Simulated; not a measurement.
# Simulated STM of NbGe2N4, 2 layers, AA', part 2 of 2

What would an STM show on NbGe2N4, 2 layers, AA' at several biases?

Plane-wave DFT, LDA, built-in PAW (the session's first sound run).

So far. Step 2 (Relaxation): The lattice constant a goes from 3.020 to 3.029 Å. Step 3 (Band densities for the images): Over the biases and setpoints the corrugation runs from 0.020 to 0.20 Å.

In doubt: warnings of the run leave room for a lower electronic state (step 2), so energies may not be the lowest and differences between runs may mislead.

**5. Varying the input: efield.amplitude = 0.02**

Another changed input: it repeats the earlier run that gave the images with efield.amplitude to 0.02; its output block differs too.

input.yaml reads:

```yaml
crystal:
  lattice:
    - [3.0289990731, 0.0, 0.0]
    - [-1.5144995366, 2.6231901454, 0.0]
    - [0.0, 0.0, 34.2421445008]
  atoms:
    - { symbol: "N", position: [0.0, 0.0, 0.2482321164] }
    - { symbol: Ge, position: [0.3333333333, 0.6666666667, 0.2653043179] }
    - { symbol: "N", position: [0.3333333333, 0.6666666667, 0.3194921164] }
    - { symbol: Nb, position: [0.0, 0.0, 0.3547400749] }
    - { symbol: "N", position: [0.3333333333, 0.6666666667, 0.3899910522] }
    - { symbol: Ge, position: [0.3333333333, 0.6666666667, 0.4441686648] }
    - { symbol: "N", position: [0.0, 0.0, 0.4610791415] }
    - { symbol: "N", position: [0.3333333333, 0.6666666667, 0.5389208585] }
    - { symbol: Ge, position: [0.0, 0.0, 0.5558313352] }
    - { symbol: "N", position: [0.0, 0.0, 0.6100089478] }
    - { symbol: Nb, position: [0.3333333333, 0.6666666667, 0.6452599251] }
    - { symbol: "N", position: [0.0, 0.0, 0.6805078836] }
    - { symbol: Ge, position: [0.0, 0.0, 0.7346956821] }
    - { symbol: "N", position: [0.3333333333, 0.6666666667, 0.7517678836] }
kpoints:
  mp_grid: { grid: [24, 24, 1] }
hamiltonian:
  xc: lda
scf:
  occupations: { method: fermi_dirac, width: 0.05 }
  convergence: { dr2_threshold: 1.0e-09 }
  n_extra_bands: 22
efield:
  axis: 3
  dipole_correction: true
  ramp_position: 0.97
  ramp_width: 0.06
  amplitude: 0.02
output:
  band_densities: [{ e_range: [-2.0, 0] }, { e_range: [0, 2.0] }]
  write_potential: true
  write_density: true
  volumetric_format: npy
```

Launch:

```console
$ dft run input.yaml --threads 4 --pin off --max-ram 6144MiB --backend cpu --events-out ev --progress --plain --runs-dir out
```

Wall time 62 s (4 threads of Arm Neoverse V2, shared host); peak memory 1.7 GiB.

Numbers from this step:

* energy at zero smearing: -28745.2092 eV
* dipole along the normal: 0.01600 e·Å
* decay constant at -2 V: 1.538 Å⁻¹
* decay constant at +2 V: 1.182 Å⁻¹

Tip height over the top atom over a1 and a2. Constant current at the density 8.058e-06 e/Å^3, sample bias -2 V.

Values in Å, 12 rows by 16 columns, each cell a mean:
```
3.43 3.44 3.46 3.49 3.51 3.53 3.54 3.55 3.55 3.54 3.52 3.50 3.48 3.46 3.43 3.43
3.45 3.47 3.50 3.52 3.55 3.57 3.58 3.58 3.57 3.56 3.53 3.51 3.48 3.46 3.44 3.44
3.48 3.50 3.54 3.56 3.58 3.59 3.60 3.59 3.58 3.56 3.53 3.51 3.47 3.45 3.44 3.45
3.50 3.53 3.56 3.58 3.60 3.61 3.61 3.60 3.58 3.55 3.52 3.49 3.46 3.45 3.45 3.47
3.52 3.55 3.57 3.59 3.60 3.60 3.60 3.58 3.56 3.53 3.49 3.47 3.45 3.44 3.46 3.48
3.53 3.55 3.57 3.59 3.59 3.59 3.57 3.55 3.52 3.50 3.46 3.44 3.43 3.44 3.47 3.49
3.52 3.54 3.56 3.56 3.56 3.55 3.54 3.51 3.48 3.46 3.43 3.42 3.43 3.44 3.47 3.49
3.51 3.52 3.53 3.53 3.52 3.51 3.49 3.47 3.45 3.43 3.42 3.41 3.42 3.44 3.47 3.49
3.48 3.49 3.49 3.49 3.48 3.47 3.46 3.44 3.43 3.42 3.42 3.42 3.43 3.44 3.46 3.47
3.46 3.46 3.46 3.46 3.45 3.45 3.45 3.44 3.44 3.44 3.44 3.44 3.44 3.45 3.45 3.45
3.43 3.43 3.44 3.44 3.45 3.45 3.46 3.47 3.47 3.47 3.47 3.46 3.46 3.45 3.44 3.44
3.42 3.43 3.44 3.45 3.47 3.49 3.50 3.51 3.51 3.51 3.50 3.49 3.47 3.45 3.44 3.43
```
Columns: a1 from 0 to 0.958; rows upwards: a2 from 0 to 0.958.

Tip height over the top atom over a1 and a2. Constant current at the density 1.919e-06 e/Å^3, sample bias +2 V.

Ten even steps from '_' (3.482 Å) to '@' (3.515 Å):
```
++++++++********************************++++++++
++++++************##########************++++++++
++++********########%%%%########********++++++++
++******######%%%%%%%%%%%%%%######******++++++++
++******##%%%%%%@@@@@@@@%%%%%%##******++++++++++
++****####%%@@@@@@@@@@@@@@%%####****++++======++
++****##%%%%@@@@@@@@@@@@%%%%##****++============
++****##%%@@@@@@@@@@@@@@%%##****++====------====
++**####%%@@@@@@@@@@@@%%####**++==------------==
++**##%%%%@@@@@@@@@@%%%%##**++==----::::::----==
++**##%%%%@@@@@@@@%%%%##**++==--::::::::::::--==
++**####%%%%@@%%%%####**++==--::..........::--==
++**####%%%%%%%%####**++==--::....____....::--==
++****####%%####****++==--::..__________..::--==
++****########****++==--::..____________..::--==
++******##******++==--::....__________....::--==
++************++==----::..____________..::----==
++**********++====--::::..__________..::::--====
++********++++==----::::....____....::::----==++
++++++++++++====----::::..........::::----====++
++++++++++++====------::::::::::::------====++++
++++++++++++======------------------======++++++
++++++++++++++========================++++++++++
++++++++++++++++++++++++++++++++++++++++++++++++
```
Columns: a1 from 0 to 0.958; rows upwards: a2 from 0 to 0.958.

| quantity | this run | earlier run | difference |
| --- | --- | --- | --- |
| dipole along the normal (e·Å) | 0.01600 | 4.65e-7 | 0.016 |
| decay constant at -2 V (Å⁻¹) | 1.538 | 1.530 | 0.0083 |
| corrugation at -2 V, setpoint from 3.5 Å (Å) | 0.1964 | 0.1958 | 6.7e-4 |
| decay constant at +2 V (Å⁻¹) | 1.182 | 1.173 | 0.0087 |
| corrugation at +2 V, setpoint from 3.5 Å (Å) | 0.03244 | 0.03211 | 3.3e-4 |

The applied field differs between the two, so the dipoles differ in any case.

**6. Outcome**

```yaml
work_function: 6.02 eV
filled_states_sample_bias_minus_1p2_v_setpoint_the_mean_density_at_3p5_a: corrugation 0.096 Å, highest over N
filled_states_sample_bias_minus_2_v_setpoint_the_mean_density_at_3p5_a: corrugation 0.20 Å, highest over N
filled_states_sample_bias_minus_2p8_v_setpoint_the_mean_density_at_3p5_a: corrugation 0.17 Å, highest over N
empty_states_sample_bias_plus_1p2_v_setpoint_the_mean_density_at_3p5_a: corrugation 0.032 Å, highest over N
empty_states_sample_bias_plus_2_v_setpoint_the_mean_density_at_3p5_a: corrugation 0.032 Å, highest over N
empty_states_sample_bias_plus_2p8_v_setpoint_the_mean_density_at_3p5_a: corrugation 0.020 Å, highest over Ge
```

The bright spots lie over N in the filled states and over N or, by bias and height, over Ge in the empty states, with corrugations from 0.020 to 0.20 Å. Between 3 and 5 Å the density falls as exp(−2κz) with κ from 0.97 to 1.57 Å⁻¹, so the current drops by a factor of 7.0 to 23 per ångström. The Tersoff-Hamann model takes an s-wave tip and leaves out forces between tip and sample. The first relaxation ran with spin and lost its moment, and the later runs have none; other magnetic states were not tried. Spin-orbit coupling is left out. The program flags that a lower electronic or magnetic state may exist in some of these runs, so differences between them are in doubt. The outer anions sit over the metal atoms, one of several polytypes of such layers and not the lowest for every compound.

[Logs are printed without paths, hosts, clocks, repeated set-up lines and the standing remarks that a program may print on its own settings, such as how far it seeks lower states.]

[Hosts, paths, dates, database ids (printed as entryN), source tags and the programs' standing remarks are cut or masked in the printed files.]
